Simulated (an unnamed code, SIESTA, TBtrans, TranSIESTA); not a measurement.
**two Li(100) faces with their outer planes 3.9 Å apart: electron transport**

Which level of theory is enough for the transmission of two Li(100) faces with their outer planes 3.9 Å apart? The current runs along the third cell vector; the first and last atoms are layers of the leads.

Calculated with SIESTA 5.4.2, TranSIESTA 5.4.2, TBtrans 5.4.2 and the unnamed code; PBE, numerical atomic orbitals (DZP), PseudoDojo norm-conserving files converted to PSML; other levels are named step by step, in the first sound run; inputs show where later runs differ.

## Step 1: Set-up

The cell holds 12 atoms: 12 Li. Cell: a = 3.440 Å, b = 3.440 Å, c = 22.820 Å, α = 90.0°, β = 90.0°, γ = 90.0°. Regions: left electrode layer, 4 atoms (4 Li); scattering region, 4 atoms (4 Li); right electrode layer, 4 atoms (4 Li). The structure's axis is c.

Coordinates:

```xyz
12
Lattice="3.4400 0.0000 0.0000 0.0000 3.4400 0.0000 0.0000 0.0000 22.8200" Properties=species:S:1:pos:R:3 pbc="T T T"
Li    0.0000    0.0000    0.8600
Li    1.7200    1.7200    2.5800
Li    0.0000    0.0000    4.3000
Li    1.7200    1.7200    6.0200
Li    0.0000    0.0000    7.7400
Li    1.7200    1.7200    9.4600
Li    0.0000    0.0000   13.3600
Li    1.7200    1.7200   15.0800
Li    0.0000    0.0000   16.8000
Li    1.7200    1.7200   18.5200
Li    0.0000    0.0000   20.2400
Li    1.7200    1.7200   21.9600
```

## Step 2: The electrode

First the electrode alone: a periodic run of one principal layer, saved for the self-energies. Its Fermi level is the reference for all that follows.

ELEC.fdf

```
SystemLabel ELEC
NumberOfAtoms 4
NumberOfSpecies 1
%block ChemicalSpeciesLabel
  1 3 Li
%endblock ChemicalSpeciesLabel
LatticeConstant 1.0 Ang
%block LatticeVectors
  3.440000 0.000000 0.000000
  0.000000 3.440000 0.000000
  0.000000 0.000000 6.880000
%endblock LatticeVectors
AtomicCoordinatesFormat Ang
%block AtomicCoordinatesAndAtomicSpecies
  0.000000 0.000000 0.860000 1
  1.720000 1.720000 2.580000 1
  0.000000 0.000000 4.300000 1
  1.720000 1.720000 6.020000 1
%endblock AtomicCoordinatesAndAtomicSpecies
XC.Functional GGA
XC.Authors PBE
PAO.BasisSize DZP
PAO.EnergyShift 0.01 Ry
PAO.SplitNorm 0.15
Mesh.Cutoff 300 Ry
ElectronicTemperature 300 K
Spin non-polarized
MaxSCFIterations 200
SCF.MustConverge true
SCF.DM.Tolerance 0.0001
SCF.H.Tolerance 0.001 eV
SCF.Mixer.Method Pulay
SCF.Mixer.Weight 0.05
SCF.Mixer.History 10
WriteMullikenPop 1
PAO.Polarization.NonPerturbative true
%block kgrid.MonkhorstPack
  8 0 0 0.0
  0 8 0 0.0
  0 0 14 0.0
%endblock kgrid.MonkhorstPack
Diag.ParallelOverK true
TS.HS.Save true
TS.DE.Save true
```

On the command line:

```sh
> OMP_NUM_THREADS=1 mpirun -n 4 siesta ELEC.fdf > dzp.lead.out
```

The log of the run:

```text
[set-up: chosen lines alone; mixer, timer, moment and ruler lines and repeats of a warning are left out throughout]
                           *  WELCOME TO SIESTA  *
reinit: Reading from file ELEC.fdf
reinit: System Label: ELEC
Semicore shell(s) with  2 electrons included in the valence for Li
%block PAO.Basis                 # Define Basis set
# WARNING: This information might be incomplete!
Li                    3                    # Species label, number of l-shells
 n=1   0   1                         # n, l, Nzeta
   2.447
   1.000
 n=2   0   2                         # n, l, Nzeta
   8.986      6.783
   1.000      1.000
 n=2   1   1                         # n, l, Nzeta
   8.986
   1.000
%endblock PAO.Basis
siesta: System type = bulk
initatomlists: Number of atoms, orbitals, and projectors:      4    24    32
redata: Spin configuration                          = none
redata: Mesh Cutoff                                 =   300.0000 Ry
redata: Max. number of SCF Iter                     =      200
Total number of electrons:    12.000000
siesta: k-grid: Number of k-points = 488
Attempting to read DM from file... Failed...
InitMesh: MESH = 36 x 36 x 72 = 93312
InitMesh: Mesh cutoff (required, used) =   300.000   302.684 Ry
[...]
iscf     Eharris(eV)        E_KS(eV)     FreeEng(eV)     dDmax    Ef(eV) dHmax(eV)
   scf:    1     -775.503993     -783.424297     -783.428122  0.734525 -6.026734  0.392562
   scf:    2     -783.424451     -783.424374     -783.428200  0.000375 -6.027466  0.371778
   scf:    3     -783.425646     -783.425030     -783.428878  0.006798 -6.040591  0.000375
   scf:    4     -783.425029     -783.425030     -783.428878  0.000157 -6.040906  0.001675
mix: Pulay -- inversion failed, > SVD [rank/size] 2 / 3
   scf:    5     -783.425030     -783.425030     -783.428878  0.000032 -6.040881  0.000001
SCF Convergence by DM+H criterion
max |DM_out - DM_in|         :     0.0000320071
max |H_out - H_in|      (eV) :     0.0000012601
SCF cycle converged after 5 iterations
[...]
siesta: E_KS(eV) =             -783.4250
[...]
Max    0.000000    constrained
[...]
siesta: Final energy (eV):
siesta:  Band Struct. =    -450.818197
siesta:       Kinetic =     568.388989
siesta:       Hartree =     195.345344
siesta:         Edftu =       0.000000
siesta:       Eso     =       0.000000
siesta:    Ext. field =       0.000000
siesta:         Exch. =    -171.618292
siesta:         Corr. =     -10.050565
siesta:     Bulk bias =       0.000000
siesta:   Exch.-corr. =    -181.668857
siesta:  Ion-electron =   -1176.336704
siesta:       Ion-ion =    -189.153801
siesta:       Ekinion =       0.000000
siesta: D3 dispersion =       0.000000
siesta:         Total =    -783.425030
siesta:         Fermi =      -6.040881
[...]
WARNING: BASIS_ENTHALPY and BASIS_HARRIS_ENTHALPY files are deprecated. They will be removed in future releases.
[...]
Mulliken Atomic Populations:
Atom #   charge [q] valence [e]  Species
     1    -0.000000    3.000000  Li
     2    -0.000000    3.000000  Li
     3     0.000000    3.000000  Li
     4     0.000000    3.000000  Li
--------------------
 Total     0.000000
[...]
Job completed
Job completed
```

Elapsed: 4.3 s, on 4 MPI ranks of AMD EPYC 7B13 (Zen 3), shared host; peak memory 0.71 GiB.

Numbers from this step:

- free energy: -783.4289 eV
- Fermi energy: -6.041 eV
- orbitals: 24
- largest coupling past the next principal layer: 0.002195 eV

SIESTA lists orbital radii in bohr. The longest on the lead's atoms, 8.99 bohr, is 4.76 Å, so two such orbitals overlap up to 9.51 Å; the nearest atoms of layers two apart are 8.94 Å apart. The projectors of the pseudopotentials let the Hamiltonian reach a little farther than the overlap.

A principal layer may touch only the next one. The stored Hamiltonian's elements past the next layer are 0.0022 eV at most, small enough to leave out.

## Step 3: Self-consistent junction, 0 V, case PBE, DZP

This step: PBE, numerical atomic orbitals (DZP), PseudoDojo norm-conserving files converted to PSML; open system by non-equilibrium Green functions (TranSIESTA 5.4.2).

The scattering region is made self-consistent with the leads attached; the density comes from a contour in the complex plane, and the charge is free to flow in or out.

DEV.fdf

```
SystemLabel DEV
NumberOfAtoms 12
NumberOfSpecies 1
%block ChemicalSpeciesLabel
  1 3 Li
%endblock ChemicalSpeciesLabel
LatticeConstant 1.0 Ang
%block LatticeVectors
  3.440000 0.000000 0.000000
  0.000000 3.440000 0.000000
  0.000000 0.000000 22.820000
%endblock LatticeVectors
AtomicCoordinatesFormat Ang
%block AtomicCoordinatesAndAtomicSpecies
  0.000000 0.000000 0.860000 1
  1.720000 1.720000 2.580000 1
  0.000000 0.000000 4.300000 1
  1.720000 1.720000 6.020000 1
  0.000000 0.000000 7.740000 1
  1.720000 1.720000 9.460000 1
  0.000000 0.000000 13.360000 1
  1.720000 1.720000 15.080000 1
  0.000000 0.000000 16.800000 1
  1.720000 1.720000 18.520000 1
  0.000000 0.000000 20.240000 1
  1.720000 1.720000 21.960000 1
%endblock AtomicCoordinatesAndAtomicSpecies
XC.Functional GGA
XC.Authors PBE
PAO.BasisSize DZP
PAO.EnergyShift 0.01 Ry
PAO.SplitNorm 0.15
Mesh.Cutoff 300 Ry
ElectronicTemperature 300 K
Spin non-polarized
MaxSCFIterations 200
SCF.MustConverge true
SCF.DM.Tolerance 0.002
SCF.H.Tolerance 0.03 eV
TS.SCF.DM.Tolerance 0.0001
TS.SCF.H.Tolerance 2.205e-04 Ry
SCF.Mixer.Method Pulay
SCF.Mixer.Weight 0.05
SCF.Mixer.History 10
WriteMullikenPop 1
PAO.Polarization.NonPerturbative true
%block kgrid.MonkhorstPack
  8 0 0 0.0
  0 8 0 0.0
  0 0 2 0.0
%endblock kgrid.MonkhorstPack
%block TS.Elecs
  Left
  Right
%endblock TS.Elecs
%block TS.Elec.Left
  HS ELEC.TSHS
  DM-init bulk
  chemical-potential Left
  semi-inf-direction -A3
  electrode-position 1
  bulk true
  Eta 0.0001 eV
  Out-of-core true
  tbt.Out-of-core false
%endblock TS.Elec.Left
%block TS.Elec.Right
  HS ELEC.TSHS
  DM-init bulk
  chemical-potential Right
  semi-inf-direction +A3
  electrode-position end -1
  bulk true
  Eta 0.0001 eV
  Out-of-core true
  tbt.Out-of-core false
%endblock TS.Elec.Right
%block TS.ChemPots
  Left
  Right
%endblock TS.ChemPots
%block TS.ChemPot.Left
  mu V/2
  contour.eq
    begin
      C-Left
      T-Left
    end
%endblock TS.ChemPot.Left
%block TS.Contour.C-Left
  part circle
  from -70.0 eV + V/2 to -10 kT + V/2
  points 40
  method g-legendre
%endblock TS.Contour.C-Left
%block TS.Contour.T-Left
  part tail
  from prev to inf
  points 10
  method g-fermi
%endblock TS.Contour.T-Left
%block TS.ChemPot.Right
  mu -V/2
  contour.eq
    begin
      C-Right
      T-Right
    end
%endblock TS.ChemPot.Right
%block TS.Contour.C-Right
  part circle
  from -70.0 eV - V/2 to -10 kT - V/2
  points 40
  method g-legendre
%endblock TS.Contour.C-Right
%block TS.Contour.T-Right
  part tail
  from prev to inf
  points 10
  method g-fermi
%endblock TS.Contour.T-Right
TS.Elecs.Neglect.Principal true
TS.Contours.Eq.Pole 2.5 eV
%block TS.Contours.nEq
  neq
%endblock TS.Contours.nEq
%block TS.Contour.nEq.neq
  part line
  from -|V|/2 - 5 kT to |V|/2 + 5 kT
  delta 0.02 eV
  method mid-rule
%endblock TS.Contour.nEq.neq
Diag.ParallelOverK true
SaveElectrostaticPotential true
DM.UseSaveDM true
SolutionMethod transiesta
TS.Voltage 0 eV
TS.SCF.dQ.Converge false
TS.Contours.nEq.Eta 0.005 eV
```

On the command line:

```sh
> OMP_NUM_THREADS=1 mpirun -n 4 siesta DEV.fdf > dzp.scf0.out
```

The log of the run:

```text
[set-up: chosen lines alone; mixer, timer, moment and ruler lines and repeats of a warning are left out throughout]
                           *  WELCOME TO SIESTA  *
reinit: Reading from file DEV.fdf
reinit: System Label: DEV
Semicore shell(s) with  2 electrons included in the valence for Li
# WARNING: This information might be incomplete!
siesta: System type = bulk
initatomlists: Number of atoms, orbitals, and projectors:     12    72    96
redata: Spin configuration                          = none
redata: Mesh Cutoff                                 =   300.0000 Ry
redata: Max. number of SCF Iter                     =      200
Total number of electrons:    36.000000
siesta: k-grid: Number of k-points = 77
Electrode: Left has very few k-points in the semi-infinite direction, at least 20 is recommended.
ts: Voltage                                         =    0.0000 Volts
ts: Electronic temperature                          =  300.000000 K
ts: Solution method                                 =    BTD
ts:           >> Electrodes <<
ts: >> Left
ts:   Semi-infinite direction for electrode         = negative wrt. E3
ts:   Chemical shift                                =    0.000000 eV
ts:   Electronic temperature                        =  300.000000 K
ts:   Bulk H, S in electrode region                 =    T
ts: >> Right
ts:   Semi-infinite direction for electrode         = positive wrt. E3
ts:   Chemical shift                                =    0.000000 eV
ts:   Electronic temperature                        =  300.000000 K
ts:   Bulk H, S in electrode region                 =    T
ts:            >> Residual contour <<
ts:    Number of poles                              =   16
ts:          >> Equilibrium contour <<
 Left principal cell is extending out with 64 elements:
    Atom 4 connects with atom 1
    Orbital 23 connects with orbital 5
    Hamiltonian value: |H(23,2357)|@R=2 =  0.223E-02 eV
    Overlap          :  S(23,2357)|@R=2 = -0.655E-05
 Right principal cell is extending out with 64 elements:
    Atom 1 connects with atom 4
    Orbital 5 connects with orbital 23
    Hamiltonian value: |H(5,3551)|@R=-2 =  0.223E-02 eV
    Overlap          :  S(5,3551)|@R=-2 = -0.655E-05
Attempting to read DM, EDM from TSDE file... Failed...
Attempting to read DM from file... Failed...
transiesta: Initialization run using siesta
InitMesh: MESH = 36 x 36 x 240 = 311040
InitMesh: Mesh cutoff (required, used) =   300.000   302.684 Ry
[...]
iscf     Eharris(eV)        E_KS(eV)     FreeEng(eV)     dDmax    Ef(eV) dHmax(eV)
   scf:    1    -2297.526875    -2339.523421    -2339.533289  0.925209 -5.835691 33.611743
   scf:    2    -2317.031759    -2342.479747    -2342.492541  0.068284 -6.540062 27.552940
   scf:    3    -2350.174934    -2349.095794    -2349.106156  0.031243 -6.107108  3.514203
   scf:    4    -2349.662738    -2349.571259    -2349.582664  0.013454 -6.015885  2.276795
   scf:    5    -2345.771211    -2348.514456    -2348.521800  0.028271 -6.010282 11.729205
   scf:    6    -2349.194667    -2348.869134    -2348.877140  0.002414 -6.023886  9.874798
   scf:    7    -2348.497977    -2349.566157    -2349.579536  0.017630 -6.047172  3.973497
   scf:    8    -2349.426997    -2349.503721    -2349.516980  0.005255 -6.090561  5.012857
   scf:    9    -2349.008924    -2349.604721    -2349.616083  0.012840 -6.133040  2.884642
   scf:   10    -2349.791475    -2349.718570    -2349.731101  0.003289 -6.105522  1.306018
   scf:   11    -2349.696386    -2349.732960    -2349.746048  0.002926 -6.115253  1.213932
   scf:   12    -2349.749886    -2349.746221    -2349.759278  0.002954 -6.084664  0.144884
   scf:   13    -2349.746302    -2349.746309    -2349.759374  0.000165 -6.081531  0.131337
   scf:   14    -2349.746307    -2349.746310    -2349.759376  0.000035 -6.080851  0.129147
   scf:   15    -2349.746500    -2349.746456    -2349.759507  0.000272 -6.080290  0.020350
SCF Convergence by DM+H criterion
max |DM_out - DM_in|         :     0.0002719342
max |H_out - H_in|      (eV) :     0.0203500256
SCF cycle converged after 15 iterations
[...]
*  WELCOME TO TRANSIESTA  *
[...]
transiesta: Initializing bulk DM in electrodes.
[...]
transiesta: Charge distribution, target =     36.00000
Total charge                  [Q]  :     36.04746
Device                        [D]  :     11.40147
Left                          [E1] :    11.30673
Left                 / device [C1] :     0.66963
Right                         [E2] :    11.30673
Right                / device [C2] :     0.66963
Other                         [O]  :      0.69327
Excess charge                [dQ]  :  4.74633E-02
ts-q:         D        E1        C1        E2        C2         dQ
ts-q:    11.207    11.307     0.609    11.307     0.609 -0.268E+00
[...]
iscf     Eharris(eV)        E_KS(eV)     FreeEng(eV)     dDmax    Ef(eV) dHmax(eV)
ts-scf:    1    -2463.592303    -2467.580172    -2467.580172  0.079954 -6.080290  2.674552
ts-q:    11.903    11.307     0.735    11.307     0.735  0.680E+00
ts-scf:    2    -2479.970286    -2476.400468    -2476.400468  0.096297 -6.080290  7.296905
ts-q:    11.409    11.307     0.687    11.307     0.687  0.899E-01
ts-scf:    3    -2465.956282    -2471.388542    -2471.388542  0.064299 -6.080290  0.879916
ts-q:    11.369    11.307     0.675    11.307     0.675  0.252E-01
ts-scf:    4    -2470.037138    -2470.722999    -2470.722999  0.011124 -6.080290  0.283290
ts-q:    11.354    11.307     0.670    11.307     0.671  0.785E-03
ts-scf:    5    -2470.238733    -2470.485585    -2470.485585  0.004755 -6.080290  0.069114
ts-q:    11.331    11.307     0.664    11.307     0.664 -0.353E-01
ts-scf:    6    -2469.762229    -2470.135020    -2470.135020  0.007161 -6.080290  0.338087
ts-q:    11.333    11.307     0.667    11.307     0.667 -0.269E-01
ts-scf:    7    -2470.524622    -2470.327754    -2470.327754  0.002714 -6.080290  0.232783
ts-q:    11.346    11.307     0.669    11.307     0.669 -0.945E-02
ts-scf:    8    -2470.598927    -2470.460207    -2470.460207  0.004121 -6.080290  0.046026
ts-q:    11.357    11.307     0.673    11.307     0.673  0.965E-02
ts-scf:    9    -2470.830037    -2470.642699    -2470.642699  0.004304 -6.080290  0.140362
ts-q:    11.345    11.307     0.670    11.307     0.670 -0.930E-02
ts-scf:   10    -2470.253086    -2470.452000    -2470.452000  0.003702 -6.080290  0.054394
ts-q:    11.345    11.307     0.670    11.307     0.670 -0.769E-02
ts-scf:   11    -2470.484164    -2470.467764    -2470.467764  0.000329 -6.080290  0.045518
ts-q:    11.344    11.307     0.669    11.307     0.669 -0.104E-01
ts-scf:   12    -2470.414594    -2470.441734    -2470.441734  0.000450 -6.080290  0.066088
ts-q:    11.349    11.307     0.671    11.307     0.671 -0.197E-02
ts-scf:   13    -2470.612766    -2470.525796    -2470.525796  0.001705 -6.080290  0.019068
ts-q:    11.348    11.307     0.671    11.307     0.671 -0.346E-02
ts-scf:   14    -2470.503973    -2470.515163    -2470.515163  0.000346 -6.080290  0.005092
ts-q:    11.348    11.307     0.671    11.307     0.671 -0.393E-02
ts-scf:   15    -2470.498880    -2470.507107    -2470.507107  0.000076 -6.080290  0.000781
SCF Convergence by DM+H criterion
max |DM_out - DM_in|         :     0.0000763549
max |H_out - H_in|      (eV) :     0.0007806195
     Q(TS) - Q(dev)          :    -0.0039268498
SCF cycle converged after 15 iterations
[...]
siesta: E_KS(eV) =            -2349.5476
[...]
Max    0.276121    constrained
[...]
Max    0.276121    constrained
[...]
transiesta: Charge distribution, target =     36.00000
Total charge                  [Q]  :     35.99607
Device                        [D]  :     11.34797
Left                          [E1] :    11.30673
Left                 / device [C1] :     0.67068
Right                         [E2] :    11.30673
Right                / device [C2] :     0.67068
Other                         [O]  :      0.69327
Excess charge                [dQ]  : -3.92685E-03
[...]
siesta: Final energy (eV):
siesta:  Band Struct. =   -1355.586484
siesta:       Kinetic =    1702.905831
siesta:       Hartree =     745.264512
siesta:         Edftu =       0.000000
siesta:       Eso     =       0.000000
siesta:    Ext. field =       0.000000
siesta:         Exch. =    -513.810809
siesta:         Corr. =     -29.937215
siesta:     Bulk bias =       0.000000
siesta:   Exch.-corr. =    -543.748024
siesta:  Ion-electron =   -3849.967963
siesta:       Ion-ion =    -404.001982
siesta:       Ekinion =       0.000000
siesta: D3 dispersion =       0.000000
siesta:         Total =   -2349.547627
ts:         E-dN  =       0.000000
ts:     Band Stru =    -455.841911
ts:       Kinetic =     567.450200
ts:      Ion-elec =   -2835.471812
ts:         Total =   -2470.507107
siesta:         Fermi =      -6.080290
siesta: Atomic forces (eV/Ang):
siesta:      1   -0.000000    0.000000    0.010029
siesta:      2    0.000000   -0.000000    0.004200
siesta:      3    0.000000   -0.000000   -0.067872
siesta:      4   -0.000000    0.000000    0.079155
siesta:      5    0.000000   -0.000000   -0.077442
siesta:      6    0.000000    0.000000    0.276108
siesta:      7   -0.000000    0.000000   -0.276121
siesta:      8   -0.000000   -0.000000    0.077438
siesta:      9    0.000000   -0.000000   -0.079157
siesta:     10   -0.000000    0.000000    0.067874
siesta:     11   -0.000000    0.000000   -0.004193
siesta:     12    0.000000   -0.000000   -0.010019
siesta: ----------------------------------------
siesta:    Tot   -0.000000   -0.000000   -0.000000
[...]
WARNING: BASIS_ENTHALPY and BASIS_HARRIS_ENTHALPY files are deprecated. They will be removed in future releases.
[...]
Mulliken Atomic Populations:
Atom #   charge [q] valence [e]  Species
     1    -0.000143    3.000143  Li
     2    -0.001009    3.001009  Li
     3     0.012997    2.987003  Li
     4    -0.000553    3.000553  Li
     5     0.024122    2.975878  Li
     6    -0.033450    3.033450  Li
     7    -0.033450    3.033450  Li
     8     0.024120    2.975880  Li
     9    -0.000553    3.000553  Li
    10     0.012997    2.987003  Li
    11    -0.001009    3.001009  Li
    12    -0.000143    3.000143  Li
--------------------
 Total     0.003927
[...]
Job completed
Job completed
```

Wall time 29 s (4 MPI ranks); peak memory 0.84 GiB.

Numbers from this step:

```
orbitals                         : 72
excess charge of the open region : -0.00393 e
```

The open region is not held to a fixed charge; it ends 0.0039 electron under neutrality, which is small.

(Part 1 of 4 ends here.)

[Logs are printed without paths, hosts, clocks, repeated set-up lines and the standing remarks that a program may print on its own settings, such as how far it seeks lower states.]

[Hosts, paths, dates, database ids (printed as entryN), source tags and the programs' standing remarks are cut or masked in the printed files.]

[The hand estimate by Mott's formula is printed only where it lies within 25 % of the full integral.]
